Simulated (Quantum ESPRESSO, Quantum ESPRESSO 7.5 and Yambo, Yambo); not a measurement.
# A GW chain in Yambo: SnS2 (1T monolayer)

Aim: the G0W0 gap of SnS2 (1T monolayer) on PBE, step by step.

Method: PBE and many-body steps on it, plane waves, in Quantum ESPRESSO 7.5 and Yambo 5.3.0.

## Step 1: The structure

The cell holds 3 atoms: 1 Sn and 2 S. Cell: a = 3.623 Å, b = 3.623 Å, c = 15.000 Å, α = 90.0°, β = 90.0°, γ = 120.0°. It derives from  ([{'formula': 'SnS2', 'spacegroup': 164, 'source': 'prototype of the bulk crystal'}]). Vacuum lies along c.

The start is a generated structure, not a measured one.

## Step 2: Relaxation

This step: Quantum ESPRESSO 7.5; DFT, PBE, plane waves, norm-conserving pseudopotentials.

A relaxation at this level of theory: leftover forces would pass straight into the levels.

File pw.in:

```
&control
  calculation = 'vc-relax'
  prefix = 'x'
  outdir = 'o'
  pseudo_dir = 'pseudo'
  forc_conv_thr = 4e-4
  nstep = 60
/
&system
  ibrav = 0
  nat = 3
  ntyp = 2
  ecutwfc = 82.8
  nbnd = 18
  force_symmorphic = .true.
  occupations = 'smearing'
  smearing = 'fd'
  degauss = 0.002
/
&electrons
  conv_thr = 1e-9
  electron_maxstep = 80
  mixing_beta = 0.5
/
&ions
/
&cell
  press_conv_thr = 0.3
  cell_dofree = '2Dxy'
/
ATOMIC_SPECIES
  Sn 118.71 Sn.upf
  S 32.06 S.upf
CELL_PARAMETERS angstrom
  3.6225534800 0.0000000000 0.0000000000
  -1.8112767400 3.1372233402 0.0000000000
  0.0000000000 0.0000000000 15.0000000000
ATOMIC_POSITIONS crystal
  Sn 0.0000000000 0.0000000000 0.5000000000
  S 0.3333333333 0.6666666667 0.5981320825
  S 0.6666666667 0.3333333333 0.4018679175
K_POINTS automatic
  9 9 1 0 0 0
```

The run is started by

```sh
$ OMP_NUM_THREADS=1 mpirun -n 16 pw.x -nk 8 -in pw.in > pw.out
```

Output:

```text
Program PWSCF v.7.5 starts

     This program is part of the open-source Quantum ESPRESSO suite
     for quantum simulation of materials; please cite
         "P. Giannozzi et al., J. Phys.:Condens. Matter 21 395502 (2009);
         "P. Giannozzi et al., J. Phys.:Condens. Matter 29 465901 (2017);
         "P. Giannozzi et al., J. Chem. Phys. 152 154105 (2020);
     in publications or presentations arising from this work. More details at
     Message from routine setup:
     using ibrav=0 with symmetry is DISCOURAGED, use correct ibrav instead

     bravais-lattice index     =            0
     lattice parameter (alat)  =       6.8456  a.u.
     unit-cell volume          =    1150.3980 (a.u.)^3
     number of atoms/cell      =            3
     number of atomic types    =            2
     number of electrons       =        26.00
     number of Kohn-Sham states=           18
     kinetic-energy cutoff     =      82.8000  Ry
     charge density cutoff     =     331.2000  Ry
     scf convergence threshold =      1.0E-09
     mixing beta               =       0.5000
     number of iterations used =            8  plain     mixing
     energy convergence thresh.=      1.0E-04
     force convergence thresh. =      4.0E-04
     press convergence thresh. =      3.0E-01
     Exchange-correlation= PBE
                           (   1   4   3   4   0   0   0)
     nstep                     =           60

     celldm(1)=   6.845634  celldm(2)=   0.000000  celldm(3)=   0.000000
     celldm(4)=   0.000000  celldm(5)=   0.000000  celldm(6)=   0.000000

     crystal axes: (cart. coord. in units of alat)
               a(1) = (   1.000000   0.000000   0.000000 )
               a(2) = (  -0.500000   0.866025   0.000000 )
               a(3) = (   0.000000   0.000000   4.140726 )

     reciprocal axes: (cart. coord. in units 2 pi/alat)
               b(1) = (  1.000000  0.577350 -0.000000 )
               b(2) = (  0.000000  1.154701  0.000000 )
               b(3) = (  0.000000 -0.000000  0.241504 )
     Pseudo is Norm-conserving + core correction, Zval = 14.0
     Generated using ONCVPSP code by D. R. Hamann
     Using radial grid of 1628 points,  6 beta functions with:
     Pseudo is Norm-conserving + core correction, Zval =  6.0
     Generated using ONCVPSP code by D. R. Hamann
     Using radial grid of 1146 points,  6 beta functions with:
     Sn               14.00   118.71000     Sn( 1.00)
     S                 6.00    32.06000     S ( 1.00)

     12 Sym. Ops., with inversion, found

   Cartesian axes

     site n.     atom                  positions (alat units)
         1        Sn     tau(   1) = (   0.0000000   0.0000000   2.0703628  )
         2        S      tau(   2) = (  -0.0000000   0.5773503   2.4767008  )
[...]
S                 6.00    32.06000     S ( 1.00)

     12 Sym. Ops., with inversion, found

   Cartesian axes

     site n.     atom                  positions (alat units)
         1        Sn     tau(   1) = (  -0.0000000   0.0000000   2.0703628  )
         2        S      tau(   2) = (  -0.0000000   0.5904848   2.4789931  )
         3        S      tau(   3) = (   0.5113748   0.2952424   1.6617326  )

     number of k points=    12  Fermi-Dirac smearing, width (Ry)=  0.0020
                       cart. coord. in units 2pi/alat
[...]
k(   11) = (   0.2172792   0.5017848   0.0000000), wk =   0.2962963
        k(   12) = (   0.3259188   0.5645079   0.0000000), wk =   0.0493827

     Dense  grid:   122403 G-vectors     FFT dimensions: (  45,  45, 180)

     Initial potential from superposition of free atoms

     starting charge      25.9984, renormalised to      26.0000
     Starting wfcs are   17 randomized atomic wfcs +    1 random wfcs

     per-process dynamical memory:    54.4 Mb

     Self-consistent Calculation

[...]
total energy              =    -201.84356260 Ry
[...]
iteration # 12     ecut=    82.80 Ry     beta= 0.50

     total energy              =    -201.84356260 Ry
     estimated scf accuracy    <          2.3E-11 Ry

     iteration # 13     ecut=    82.80 Ry     beta= 0.50

     End of self-consistent calculation

[...]
3.9070   4.8634

          k = 0.0000 0.2509 0.0000 ( 15302 PWs)   bands (ev):

   -22.5463 -22.5015 -22.4824 -22.4675 -22.4629 -14.4903 -12.9859  -6.9155
    -4.4015  -3.1998  -3.1454  -2.3098  -1.7967   0.9015   3.0406   4.2977
     4.4594   5.1527

          k = 0.0000 0.3763 0.0000 ( 15306 PWs)   bands (ev):

     [... further k-points ...]

     the Fermi energy is    -0.8804 ev

!    total energy              =    -201.84356260 Ry
     estimated scf accuracy    <          1.7E-12 Ry
     smearing contrib. (-TS)   =      -0.00000000 Ry
     internal energy E=F+TS    =    -201.84356260 Ry

     The total energy is F=E-TS. E is the sum of the following terms:
     one-electron contribution =    -565.28343108 Ry
     hartree contribution      =     289.27050591 Ry
     xc contribution           =     -56.81412043 Ry
     ewald contribution        =     130.98348299 Ry

     convergence has been achieved in  13 iterations

     Forces acting on atoms (cartesian axes, Ry/au):

[...]
atom    2 type  2   force =     0.00000000    0.00000000    0.00000848
     atom    3 type  2   force =     0.00000000    0.00000000   -0.00000848

     Total force =     0.000012     Total SCF correction =     0.000004
     SCF correction compared to forces is large: reduce conv_thr to get better values

     Computing stress (Cartesian axis) and pressure

          total   stress  (Ry/bohr**3)                   (kbar)     P=       -0.02
[...]
0.00000000  -0.00000020   0.00000000            0.00       -0.03        0.00
  -0.00000000  -0.00000000  -0.00000006           -0.00       -0.00       -0.01

     XML data file, charge density, pseudopotentials, collected wavefunctions

=------------------------------------------------------------------------------=
   JOB DONE.
=------------------------------------------------------------------------------=
```

It took 54 s on 16 MPI ranks of AMD EPYC 7R43, shared host; peak memory 1.6 GiB.

Step by step:

```tsv
step	energy less that of the first step (eV)	largest force (eV/Å)	volume (Å³)
1	0.0000	0.4175	170.47
2	-0.0179	0.2675	171.59
3	-0.0310	0.1283	172.82
4	-0.0415	0.0404	174.68
5	-0.0444	0.1276	176.12
6	-0.0455	0.1331	176.77
7	-0.0469	0.1103	177.49
8	-0.0483	0.0352	178.47
9	-0.0484	0.0092	178.43
10	-0.0484	0.0002	178.32
11	-0.0485	0.0002	178.32
```

```tsv
cell as run	before	after	change
a (Å)	3.623	3.705	+2.3 %
b (Å)	3.623	3.705	+2.3 %
```

The relaxed structure:

```
Sn S
1.0
     3.70497    0.00000    0.00000
    -1.85248    3.20859    0.00000
     0.00000    0.00000   15.00000
Sn S
1 2
Direct
  0.00000 0.00000 0.50000
  0.33333 0.66667 0.59869
  0.66667 0.33333 0.40131
```

## Step 3: Ground state

The ground-state density comes first.

File pw.in:

```
&control
  calculation = 'scf'
  prefix = 'x'
  outdir = 'o'
  pseudo_dir = 'pseudo'
  tprnfor = .true.
  tstress = .true.
/
&system
  ibrav = 0
  nat = 3
  ntyp = 2
  ecutwfc = 84.0
  nbnd = 22
  force_symmorphic = .true.
/
&electrons
  conv_thr = 1e-10
  electron_maxstep = 80
  mixing_beta = 0.5
/
ATOMIC_SPECIES
  Sn 118.71 Sn.upf
  S 32.06 S.upf
CELL_PARAMETERS angstrom
  3.7049653955 0.0000000001 0.0000000000
  -1.8524826979 3.2085941525 0.0000000000
  0.0000000000 0.0000000000 15.0000000000
ATOMIC_POSITIONS crystal
  Sn 0.0000000000 0.0000000000 0.5000000000
  S 0.3333333333 0.6666666667 0.5986856619
  S 0.6666666667 0.3333333333 0.4013143381
K_POINTS automatic
  9 9 1 0 0 0
```

Output:

```text
[banner, memory and clock lines left out]
Program PWSCF v.7.5 starts

     Message from routine setup:
     using ibrav=0 with symmetry is DISCOURAGED, use correct ibrav instead

     bravais-lattice index     =            0
     lattice parameter (alat)  =       7.0014  a.u.
     unit-cell volume          =    1203.3357 (a.u.)^3
     number of atoms/cell      =            3
     number of atomic types    =            2
     number of electrons       =        34.00
     number of Kohn-Sham states=           22
     kinetic-energy cutoff     =      84.0000  Ry
     charge density cutoff     =     336.0000  Ry
     scf convergence threshold =      1.0E-10
     mixing beta               =       0.5000
     number of iterations used =            8  plain     mixing
     Exchange-correlation= PBE
                           (   1   4   3   4   0   0   0)

     celldm(1)=   7.001370  celldm(2)=   0.000000  celldm(3)=   0.000000
     celldm(4)=   0.000000  celldm(5)=   0.000000  celldm(6)=   0.000000

     crystal axes: (cart. coord. in units of alat)
               a(1) = (   1.000000   0.000000   0.000000 )
               a(2) = (  -0.500000   0.866025   0.000000 )
               a(3) = (   0.000000   0.000000   4.048621 )

     reciprocal axes: (cart. coord. in units 2 pi/alat)
               b(1) = (  1.000000  0.577350 -0.000000 )
               b(2) = ( -0.000000  1.154701  0.000000 )
               b(3) = (  0.000000 -0.000000  0.246998 )
     Pseudo is Norm-conserving + core correction, Zval = 22.0
     Generated using ONCVPSP code by D. R. Hamann
     Using radial grid of 1628 points,  6 beta functions with:
     Pseudo is Norm-conserving + core correction, Zval =  6.0
     Generated using ONCVPSP code by D. R. Hamann
     Using radial grid of 1146 points,  6 beta functions with:
     Sn               22.00   118.71000     Sn( 1.00)
     S                 6.00    32.06000     S ( 1.00)

     12 Sym. Ops., with inversion, found

   Cartesian axes

     site n.     atom                  positions (alat units)
         1        Sn     tau(   1) = (   0.0000000   0.0000000   2.0243104  )
         2        S      tau(   2) = (  -0.0000000   0.5773503   2.4238512  )
         3        S      tau(   3) = (   0.5000000   0.2886751   1.6247696  )

     number of k points=    12
                       cart. coord. in units 2pi/alat
        k(    1) = (   0.0000000   0.0000000   0.0000000), wk =   0.0246914
        k(    2) = (  -0.0000000   0.1283001   0.0000000), wk =   0.1481481
        k(    3) = (  -0.0000000   0.2566001   0.0000000), wk =   0.1481481
        k(    4) = (  -0.0000000   0.3849002   0.0000000), wk =   0.1481481
        k(    5) = (  -0.0000000   0.5132002   0.0000000), wk =   0.1481481
        k(    6) = (   0.1111111   0.1924501   0.0000000), wk =   0.1481481
        k(    7) = (   0.1111111   0.3207501   0.0000000), wk =   0.2962963
        k(    8) = (   0.1111111   0.4490502   0.0000000), wk =   0.2962963
        k(    9) = (   0.1111111   0.5773503   0.0000000), wk =   0.1481481
        k(   10) = (   0.2222222   0.3849002   0.0000000), wk =   0.1481481
        k(   11) = (   0.2222222   0.5132002   0.0000000), wk =   0.2962963
        k(   12) = (   0.3333333   0.5773503   0.0000000), wk =   0.0493827

     Dense  grid:   125187 G-vectors     FFT dimensions: (  45,  45, 180)

     Initial potential from superposition of free atoms

     starting charge      33.9984, renormalised to      34.0000
     Starting wfcs are   21 randomized atomic wfcs +    1 random wfcs

     per-process dynamical memory:    46.3 Mb

     Self-consistent Calculation

     iteration #  1     ecut=    84.00 Ry     beta= 0.50

     Threshold (ethr) on eigenvalues was too large:
     Diagonalizing with lowered threshold

     total energy              =    -487.33430433 Ry
     estimated scf accuracy    <       0.13701262 Ry

     iteration #  2     ecut=    84.00 Ry     beta= 0.50

     total energy              =    -487.36248449 Ry
     estimated scf accuracy    <       0.03142389 Ry

     iteration #  3     ecut=    84.00 Ry     beta= 0.50

     total energy              =    -487.36932526 Ry
     estimated scf accuracy    <       0.00343196 Ry

     iteration #  4     ecut=    84.00 Ry     beta= 0.50

     total energy              =    -487.36970033 Ry
     estimated scf accuracy    <       0.00038694 Ry

     iteration #  5     ecut=    84.00 Ry     beta= 0.50

     total energy              =    -487.36971681 Ry
     estimated scf accuracy    <       0.00001536 Ry

     iteration #  6     ecut=    84.00 Ry     beta= 0.50

     total energy              =    -487.36972083 Ry
     estimated scf accuracy    <       0.00000105 Ry

     iteration #  7     ecut=    84.00 Ry     beta= 0.50

     total energy              =    -487.36972109 Ry
     estimated scf accuracy    <       0.00000009 Ry

     iteration #  8     ecut=    84.00 Ry     beta= 0.50

     total energy              =    -487.36972110 Ry
     estimated scf accuracy    <       0.00000003 Ry

     iteration #  9     ecut=    84.00 Ry     beta= 0.50

     total energy              =    -487.36972110 Ry
     estimated scf accuracy    <          6.4E-10 Ry

     iteration # 10     ecut=    84.00 Ry     beta= 0.50

     total energy              =    -487.36972111 Ry
     estimated scf accuracy    <          2.4E-10 Ry

     iteration # 11     ecut=    84.00 Ry     beta= 0.50

     End of self-consistent calculation

          k = 0.0000 0.0000 0.0000 ( 15641 PWs)   bands (ev):

  -130.2407 -86.0157 -86.0157 -86.0130 -22.2291 -22.2291 -22.1961 -22.1729
   -22.1729 -14.6974 -13.0124  -6.2774  -2.2021  -1.9342  -1.9342  -1.5747
    -1.5747   0.8249   2.3262   3.9262   3.9262   4.8757

          k =-0.0000 0.1283 0.0000 ( 15663 PWs)   bands (ev):

  -130.2408 -86.0157 -86.0157 -86.0129 -22.2354 -22.2229 -22.1915 -22.1771
   -22.1727 -14.5677 -12.9217  -6.3248  -2.8190  -2.2879  -2.1446  -2.0462
    -1.4791   1.2564   2.9110   3.8010   4.2076   5.1554

          k =-0.0000 0.2566 0.0000 ( 15634 PWs)   bands (ev):

  -130.2407 -86.0159 -86.0157 -86.0129 -22.2537 -22.2094 -22.1895 -22.1753
   -22.1690 -14.1930 -12.6901  -6.6175  -4.1052  -2.9058  -2.8521  -2.0186
    -1.5042   1.2009   3.3362   4.5912   4.7617   5.4450

          k =-0.0000 0.3849 0.0000 ( 15634 PWs)   bands (ev):

     [... further k-points ...]

     highest occupied, lowest unoccupied level (ev):    -1.4791    0.1481

!    total energy              =    -487.36972111 Ry
     estimated scf accuracy    <          8.9E-11 Ry

     The total energy is the sum of the following terms:
     one-electron contribution =   -1257.90749777 Ry
     hartree contribution      =     619.66934458 Ry
     xc contribution           =     -66.73088902 Ry
     ewald contribution        =     217.59932110 Ry

     convergence has been achieved in  11 iterations

     Forces acting on atoms (cartesian axes, Ry/au):

     atom    1 type  1   force =     0.00000000    0.00000000    0.00000000
     atom    2 type  2   force =     0.00000000    0.00000000   -0.00098280
     atom    3 type  2   force =     0.00000000    0.00000000    0.00098280

     Total force =     0.001390     Total SCF correction =     0.000027

     Computing stress (Cartesian axis) and pressure

          total   stress  (Ry/bohr**3)                   (kbar)     P=       -5.95
  -0.00004060  -0.00000000   0.00000000           -5.97       -0.00        0.00
  -0.00000000  -0.00004060   0.00000000           -0.00       -5.97        0.00
  -0.00000000  -0.00000000  -0.00004006           -0.00       -0.00       -5.89

     XML data file, charge density, pseudopotentials, collected wavefunctions
```

The job ended after 11 s (16 MPI ranks; peak memory 1.5 GiB; 2.9 min of CPU time).

This step gave:

```
total energy               : -6631.0029 eV
gap                        : 1.627 eV
k of the valence top       : 0, 0.1111, 0
k of the conduction bottom : 0, 0.4444, 0
least direct gap           : 1.844 eV
pressure                   : -0.595 GPa
```

The gap is indirect, with the least direct gap 0.22 eV higher.

With these pseudopotential files and this cutoff the stress is not reliable, so the pressure is no result.

(Continued in part 2 of 3.)

[Paths, hosts, dates, memory and timing lines, banners, echoed tables and standing remarks are left out of the program output.]

[Logs are printed without paths, hosts, clocks, repeated set-up lines and the standing remarks that a program may print on its own settings, such as how far it seeks lower states.]

[Runs of the session that timed out or met a known fault of the program may be left out.]

[Hosts, paths, dates, database ids (printed as entryN), source tags and the programs' standing remarks are cut or masked in the printed files.]
